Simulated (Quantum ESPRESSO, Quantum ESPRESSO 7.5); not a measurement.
# Mo(100), 5 layers: cutoff convergence

Aim: how far one choice must go before the vacuum level and the energy of Mo(100), 5 layers stand still, and what it costs.

Program: Quantum ESPRESSO 7.5. Level of theory: plane-wave DFT, PBE, GBRV ultrasoft pseudopotentials. Results are calculated unless marked as measured.

## (1) The structure

The cell holds 5 atoms: 5 Mo. Its edges and angles: a = 3.150 Å, b = 3.150 Å, c = 22.300 Å, α = 90.0°, β = 90.0°, γ = 90.0°. It derives from Mo. Vacuum lies along c.

## (2) Self-consistent run: ecutwfc 60 Ry, ecutrho 300 Ry

The first run is the reference of the series.

Input file c0.in:

```
&control
  prefix = 'c0'
  outdir = './out'
  pseudo_dir = './pseudo'
  calculation = 'scf'
  tprnfor = .true.
/
&system
  ibrav = 0
  nat = 5
  ntyp = 1
  ecutwfc = 60
  ecutrho = 300
  occupations = 'smearing'
  smearing = 'mv'
  degauss = 0.02
  assume_isolated = 'esm'
  esm_bc = 'bc1'
/
&electrons
  conv_thr = 1e-07
  mixing_beta = 0.4
  electron_maxstep = 120
  mixing_mode = 'local-TF'
/
ATOMIC_SPECIES
  Mo  95.9500  mo_pbe_v1.uspp.F.UPF
CELL_PARAMETERS angstrom
  3.15000000000000 0.00000000000000 0.00000000000000
  0.00000000000000 3.15000000000000 0.00000000000000
  0.00000000000000 0.00000000000000 22.30000000000000
ATOMIC_POSITIONS crystal
  Mo  0.000000000000 0.000000000000 -0.141255605381
  Mo  0.500000000000 0.500000000000 -0.070627802691
  Mo  0.000000000000 0.000000000000 0.000000000000
  Mo  0.500000000000 0.500000000000 0.070627802691
  Mo  0.000000000000 0.000000000000 0.141255605381
K_POINTS automatic
  8 8 1 0 0 0
```

On the command line:

```console
> OMP_NUM_THREADS=1 mpirun -n 4 pw.x -nk 4 -in c0.in > c0.out
```

Log:

```text
Program PWSCF v.7.5 starts
[citation notice left out]

     Parallel version (MPI & OpenMP), running on       4 processor cores
     Number of MPI processes:                 4
     Threads/MPI process:                     1

     MPI processes distributed on     1 nodes
[...]
Current dimensions of program PWSCF are:
     Max number of different atomic species (ntypx) = 10
     Max number of k-points (npk) =  40000
     Max angular momentum in pseudopotentials (lmaxx) =  4
     Message from routine setup:
     using ibrav=0 with symmetry is DISCOURAGED, use correct ibrav instead

     K-points division:     npool     =       4
     Subspace diagonalization in iterative solution of the eigenvalue problem:
     a serial algorithm will be used

     G-vector sticks info
     --------------------
     sticks:   dense  smooth     PW     G-vecs:    dense   smooth      PW
     Sum         853     673    197               131133    93815   15341

     Using Slab Decomposition

     bravais-lattice index     =            0
     lattice parameter (alat)  =       5.9526  a.u.
     unit-cell volume          =    1493.2158 (a.u.)^3
     number of atoms/cell      =            5
     number of atomic types    =            1
     number of electrons       =        70.00
     number of Kohn-Sham states=           42
     kinetic-energy cutoff     =      60.0000  Ry
     charge density cutoff     =     300.0000  Ry
     scf convergence threshold =      1.0E-07
     mixing beta               =       0.4000
     number of iterations used =            8  local-TF  mixing
     Exchange-correlation= SLA  PW   PBE  PBE
                           (   1   4   3   4   0   0   0)

     Effective Screening Medium Method
     =================================
     Boundary Conditions: Vacuum-Slab-Vacuum
     total charge in unit cell        =   0.0000
     grid points for fit at edges     =        4

     celldm(1)=   5.952637  celldm(2)=   0.000000  celldm(3)=   0.000000
     celldm(4)=   0.000000  celldm(5)=   0.000000  celldm(6)=   0.000000

     crystal axes: (cart. coord. in units of alat)
               a(1) = (   1.000000   0.000000   0.000000 )
               a(2) = (   0.000000   1.000000   0.000000 )
               a(3) = (   0.000000   0.000000   7.079365 )

     reciprocal axes: (cart. coord. in units 2 pi/alat)
               b(1) = (  1.000000  0.000000  0.000000 )
               b(2) = (  0.000000  1.000000  0.000000 )
               b(3) = (  0.000000  0.000000  0.141256 )

     PseudoPot. # 1 for Mo read from file:
     ./pseudo/mo_pbe_v1.uspp.F.UPF
     Pseudo is Ultrasoft + core correction, Zval = 14.0
     Generated by new atomic code, or converted to UPF format
     Using radial grid of  889 points,  6 beta functions with:
                l(1) =   0
                l(2) =   0
                l(3) =   1
                l(4) =   1
                l(5) =   2
                l(6) =   2
     Q(r) pseudized with  6 coefficients,  rinner =    1.000   1.000   1.000
                                                       1.000   1.000

     atomic species   valence    mass     pseudopotential
     Mo               14.00    95.95000     Mo( 1.00)

     16 Sym. Ops., with inversion, found

   Cartesian axes

     site n.     atom                  positions (alat units)
         1        Mo     tau(   1) = (   0.0000000   0.0000000  -1.0000000  )
         2        Mo     tau(   2) = (   0.5000000   0.5000000  -0.5000000  )
         3        Mo     tau(   3) = (   0.0000000   0.0000000   0.0000000  )
         4        Mo     tau(   4) = (   0.5000000   0.5000000   0.5000000  )
         5        Mo     tau(   5) = (   0.0000000   0.0000000   1.0000000  )

     number of k points=    15  Marzari-Vanderbilt smearing, width (Ry)=  0.0200
                       cart. coord. in units 2pi/alat
        k(    1) = (   0.0000000   0.0000000   0.0000000), wk =   0.0312500
        k(    2) = (   0.0000000   0.1250000   0.0000000), wk =   0.1250000
        k(    3) = (   0.0000000   0.2500000   0.0000000), wk =   0.1250000
        k(    4) = (   0.0000000   0.3750000   0.0000000), wk =   0.1250000
        k(    5) = (   0.0000000  -0.5000000   0.0000000), wk =   0.0625000
        k(    6) = (   0.1250000   0.1250000   0.0000000), wk =   0.1250000
        k(    7) = (   0.1250000   0.2500000   0.0000000), wk =   0.2500000
        k(    8) = (   0.1250000   0.3750000   0.0000000), wk =   0.2500000
        k(    9) = (   0.1250000  -0.5000000   0.0000000), wk =   0.1250000
        k(   10) = (   0.2500000   0.2500000   0.0000000), wk =   0.1250000
[...]
k(   15) = (  -0.5000000  -0.5000000   0.0000000), wk =   0.0312500

     Dense  grid:   131133 G-vectors     FFT dimensions: (  36,  36, 240)

     Smooth grid:    93815 G-vectors     FFT dimensions: (  30,  30, 216)

     Estimated max dynamical RAM per process >     231.20 MB

     Estimated total dynamical RAM >     828.75 MB

     Check: negative core charge=   -0.000001

     Initial potential from superposition of free atoms

     starting charge      69.9947, renormalised to      70.0000

     negative rho (up, down):  1.521E-03 0.000E+00
     Starting wfcs are   65 randomized atomic wfcs

     total cpu time spent up to now is        2.9 secs

     per-process dynamical memory:   113.6 Mb

     Self-consistent Calculation

     iteration #  1     ecut=    60.00 Ry     beta= 0.40
     Davidson diagonalization with overlap
     ethr =  1.00E-02,  avg # of iterations =  1.1

     negative rho (up, down):  1.319E-04 0.000E+00

     total cpu time spent up to now is        5.2 secs

     total energy              =    -696.27567516 Ry
     estimated scf accuracy    <       3.32246466 Ry

     iteration #  2     ecut=    60.00 Ry     beta= 0.40
[...]
negative rho (up, down):  4.323E-06 0.000E+00

[...]
total energy              =    -696.28409842 Ry
     estimated scf accuracy    <       1.04551796 Ry

     iteration #  3     ecut=    60.00 Ry     beta= 0.40
[...]
negative rho (up, down):  4.099E-08 0.000E+00

[...]
total energy              =    -696.20758192 Ry
     estimated scf accuracy    <       0.46398197 Ry

     iteration #  4     ecut=    60.00 Ry     beta= 0.40
[...]
total energy              =    -696.30601959 Ry
     estimated scf accuracy    <       0.27539868 Ry

     iteration #  5     ecut=    60.00 Ry     beta= 0.40
[...]
total energy              =    -696.37139214 Ry
     estimated scf accuracy    <       0.01476903 Ry

     iteration # 11     ecut=    60.00 Ry     beta= 0.40
[...]
c_bands:  4 eigenvalues not converged
     c_bands:  2 eigenvalues not converged
     c_bands:  3 eigenvalues not converged
[...]
negative rho (up, down):  8.682E-03 0.000E+00

[...]
total energy              =    -696.38498228 Ry
     estimated scf accuracy    <       0.01105636 Ry

     iteration # 12     ecut=    60.00 Ry     beta= 0.40
[...]
c_bands:  1 eigenvalues not converged
     c_bands:  4 eigenvalues not converged
[...]
negative rho (up, down):  2.327E-04 0.000E+00

[...]
total energy              =    -696.38470151 Ry
     estimated scf accuracy    <       0.03210918 Ry

     iteration # 13     ecut=    60.00 Ry     beta= 0.40
[...]
negative rho (up, down):  1.076E-03 0.000E+00

[...]
total energy              =    -696.38327512 Ry
     estimated scf accuracy    <       0.00375790 Ry

     iteration # 14     ecut=    60.00 Ry     beta= 0.40
[...]
c_bands:  1 eigenvalues not converged
     c_bands:  1 eigenvalues not converged
[...]
negative rho (up, down):  2.539E-03 0.000E+00

[...]
total energy              =    -696.38500912 Ry
     estimated scf accuracy    <       0.06440382 Ry

[...]
iteration # 29     ecut=    60.00 Ry     beta= 0.40
[...]
negative rho (up, down):  1.432E-03 0.000E+00

[...]
total energy              =    -696.38077400 Ry
     estimated scf accuracy    <       0.00000775 Ry

     iteration # 30     ecut=    60.00 Ry     beta= 0.40
[...]
negative rho (up, down):  1.422E-03 0.000E+00

[...]
total energy              =    -696.38079737 Ry
     estimated scf accuracy    <       0.00000534 Ry

     iteration # 31     ecut=    60.00 Ry     beta= 0.40
[...]
negative rho (up, down):  1.426E-03 0.000E+00

[...]
total energy              =    -696.38079868 Ry
     estimated scf accuracy    <       0.00000409 Ry

     iteration # 32     ecut=    60.00 Ry     beta= 0.40
[...]
negative rho (up, down):  1.409E-03 0.000E+00

[...]
total energy              =    -696.38082184 Ry
     estimated scf accuracy    <       0.00000113 Ry

     iteration # 33     ecut=    60.00 Ry     beta= 0.40
[...]
negative rho (up, down):  1.427E-03 0.000E+00

[...]
total energy              =    -696.38080733 Ry
     estimated scf accuracy    <       0.00000040 Ry

     iteration # 34     ecut=    60.00 Ry     beta= 0.40
[...]
negative rho (up, down):  1.432E-03 0.000E+00

[...]
total energy              =    -696.38080352 Ry
     estimated scf accuracy    <       0.00000012 Ry

     iteration # 35     ecut=    60.00 Ry     beta= 0.40
[...]
negative rho (up, down):  1.443E-03 0.000E+00

[...]
total energy              =    -696.38080083 Ry
     estimated scf accuracy    <       0.00000011 Ry

     iteration # 36     ecut=    60.00 Ry     beta= 0.40
[...]
negative rho (up, down):  1.429E-03 0.000E+00

[...]
End of self-consistent calculation

          k = 0.0000 0.0000 0.0000 ( 11823 PWs)   bands (ev):

   -65.1878 -64.9519 -64.8744 -64.6940 -64.6811 -39.4233 -39.3484 -39.3484
   -39.2286 -39.0825 -39.0218 -39.0218 -38.7986 -38.7986 -38.7443 -38.5236
   -38.5030 -38.5030 -38.4341 -38.4341 -10.4491  -8.9157  -8.8646  -8.7210
    -7.7223  -7.4685  -7.4541  -6.1764  -5.1937  -5.1937  -4.9036  -4.7663
    -4.7663  -4.3446  -4.0310  -4.0163  -3.9568  -3.9568  -3.8840  -2.8413
    -2.6364  -2.5241

          k = 0.0000 0.1250 0.0000 ( 11775 PWs)   bands (ev):

   -65.1734 -64.9418 -64.8731 -64.6983 -64.6885 -39.4597 -39.4469 -39.3170
   -39.1721 -39.1656 -39.0023 -38.9479 -38.9235 -38.7974 -38.6147 -38.6144
   -38.5164 -38.4818 -38.4593 -38.4458 -10.1392  -8.7114  -8.6843  -8.4814
    -7.6579  -7.4498  -7.1964  -6.1145  -5.5116  -5.4704  -5.3628  -4.5993
    -4.5913  -4.5208  -4.5112  -3.9201  -3.9111  -3.3091  -3.2488  -3.2110
    -2.9237  -2.5541

          k = 0.0000 0.2500 0.0000 ( 11709 PWs)   bands (ev):

   -65.1356 -64.9153 -64.8716 -64.7107 -64.7076 -39.5796 -39.5762 -39.2302
   -39.2195 -39.1995 -39.0037 -38.9493 -38.9052 -38.7988 -38.6411 -38.5940
   -38.5546 -38.5271 -38.5049 -38.4409  -9.3533  -8.5136  -8.3684  -7.7380
    -7.6197  -7.5433  -6.2902  -6.1474  -6.1213  -5.2288  -5.2207  -4.9579
    -4.8602  -4.7620  -4.7386  -3.4762  -3.3390  -3.2851  -3.1727  -3.0122
    -2.8825  -2.8456

          k = 0.0000 0.3750 0.0000 ( 11696 PWs)   bands (ev):

   -65.0910 -64.8840 -64.8750 -64.7285 -64.7279 -39.6920 -39.6780 -39.3369
   -39.2149 -39.1118 -39.0167 -38.9298 -38.8815 -38.8208 -38.6524 -38.6075
   -38.6057 -38.5899 -38.4814 -38.4595  -8.7447  -8.6768  -8.1224  -7.3125
    -7.2485  -6.9025  -6.6271  -6.5944  -5.4013  -5.3322  -5.2422  -5.0496
    -4.7810  -4.3902  -4.0339  -3.8248  -3.4527  -3.4107  -3.0430  -2.7373
    -2.6874  -2.3750

          k = 0.0000-0.5000 0.0000 ( 11706 PWs)   bands (ev):

   -65.0692 -64.8794 -64.8683 -64.7376 -64.7375 -39.7372 -39.7144 -39.3812
   -39.2339 -39.0405 -39.0341 -38.9236 -38.8575 -38.8433 -38.6586 -38.6396
   -38.6393 -38.5506 -38.5222 -38.4478  -8.7830  -8.7339  -7.8628  -7.2217
    -6.8805  -6.8073  -6.7558  -6.1197  -6.0413  -5.5517  -5.1934  -4.8577
    -4.7477  -4.0909  -4.0274  -3.9261  -3.3533  -2.8927  -2.7375  -2.6589
    -2.2669  -2.2190

          k = 0.1250 0.1250 0.0000 ( 11773 PWs)   bands (ev):

   -65.1602 -64.9324 -64.8718 -64.7018 -64.6946 -39.4749 -39.4346 -39.4081
   -39.1835 -39.0935 -39.0702 -38.9920 -38.8456 -38.8307 -38.6453 -38.5640
   -38.5595 -38.5216 -38.4497 -38.4429  -9.8395  -8.4552  -8.4257  -8.3261
    -7.4233  -7.3019  -7.1188  -6.3450  -5.7699  -5.7049  -5.5756  -4.8121
    -4.6688  -4.5716  -4.3770  -4.0868  -3.6042  -3.2997  -3.2368  -3.1074
    -2.7595  -2.1872

[...]
the Fermi energy is    -3.9354 ev

!    total energy              =    -696.38080506 Ry
     estimated scf accuracy    <       0.00000004 Ry
     smearing contrib. (-TS)   =      -0.00323341 Ry
     internal energy E=F+TS    =    -696.37757165 Ry

     The total energy is F=E-TS. E is the sum of the following terms:
     one-electron contribution =    8471.42501683 Ry
     hartree contribution      =   -4256.59463210 Ry
     xc contribution           =     -96.35885860 Ry
     ewald contribution        =   -4814.84909779 Ry

     convergence has been achieved in  36 iterations

     negative rho (up, down):  1.429E-03 0.000E+00

     Forces acting on atoms (cartesian axes, Ry/au):

     atom    1 type  1   force =     0.00000000    0.00000000    0.05303171
     atom    2 type  1   force =     0.00000000    0.00000000   -0.05064148
     atom    3 type  1   force =     0.00000000    0.00000000    0.00000000
     atom    4 type  1   force =     0.00000000    0.00000000    0.05064148
     atom    5 type  1   force =     0.00000000    0.00000000   -0.05303171

     Total force =     0.103701     Total SCF correction =     0.000701

[...]
=------------------------------------------------------------------------------=
   JOB DONE.
=------------------------------------------------------------------------------=
[...]
```

Elapsed: 1.8 min, on 4 MPI ranks of Intel Xeon 6975P-C (Granite Rapids), shared host; peak memory 1 GiB; 7.1 min of CPU time.

Read from the output:

| Item | Value |
| --- | --- |
| free energy | -9474.7435 eV |
| Fermi energy | -3.935 eV |
| vacuum line at the lower end of the cell, over the Fermi level | 3.935 eV |
| vacuum line at the upper end of the cell, over the Fermi level | 3.935 eV |

The potential energy, planar mean oscillates, so the rows of the table below give means over windows of 1.58 Å about each position, cut where the curve ends. Its maxima inside the range that stand out by 2 % of the span (Å: eV): -2.3: -8.03, -0.7: -8.58, 0.7: -8.58, 2.3: -8.03. Its minima: -3.2: -23.5, -1.6: -24.0, 0.0: -24.2, 1.6: -24.0, 3.2: -23.5.

Electrostatic potential energy of an electron; zero at the Fermi level. Potential energy, planar mean against z; means over each step:

```
 z (Å)  potential energy, planar mean (eV)
-10.36                                3.94
 -8.78                                3.94
 -7.20                                3.93
 -5.62                                3.66
 -4.04                               -4.99
 -2.46                               -15.8
 -0.88                               -16.3
  0.70                               -16.3
  2.28                               -15.9
  3.86                               -7.95
  5.44                                3.54
  7.02                                3.92
  8.60                                3.93
 10.18                                3.94
```

The program's own clock; routines nest. Time by routine:

```
     routine  wall time (s)  calls
       PWSCF          106.6      1
   electrons          103.2      1
     c_bands          68.79     36
     cegterg          57.09    144
       h_psi          36.67   1164
    vloc_psi          28.32   1164
        fftw          26.34  39126
     mix_rho          14.24     36
    sum_band          12.83     36
      calbec           5.62   1324
        ffts           5.08   4302
h_psi:calbec           4.28   1164
        newd           4.11     37
  add_vuspsi           3.71   1164
```

The vacuum levels are read from the outermost 0.7 Å of the cell on either side.

The run needed 36 iterations to bring the estimated error under 1e-07 Ry; the largest force on any atom, held or free, is 1.36 eV/Å.

Inside the slab this potential holds the local part of the pseudopotentials, which can be repulsive at the nuclei; only its value in the vacuum has a meaning of its own.

[end of part 1 of 4]

[Logs are printed without paths, hosts, clocks, repeated set-up lines and the standing remarks that a program may print on its own settings, such as how far it seeks lower states.]

[Hosts, paths, dates, database ids (printed as entryN), source tags and the programs' standing remarks are cut or masked in the printed files.]

[Maps of the electrostatic potential energy from the unnamed code leave out the sawtooth potential of an applied field or a dipole correction, so their vacuum need not be flat; planar profiles and work functions include it.]
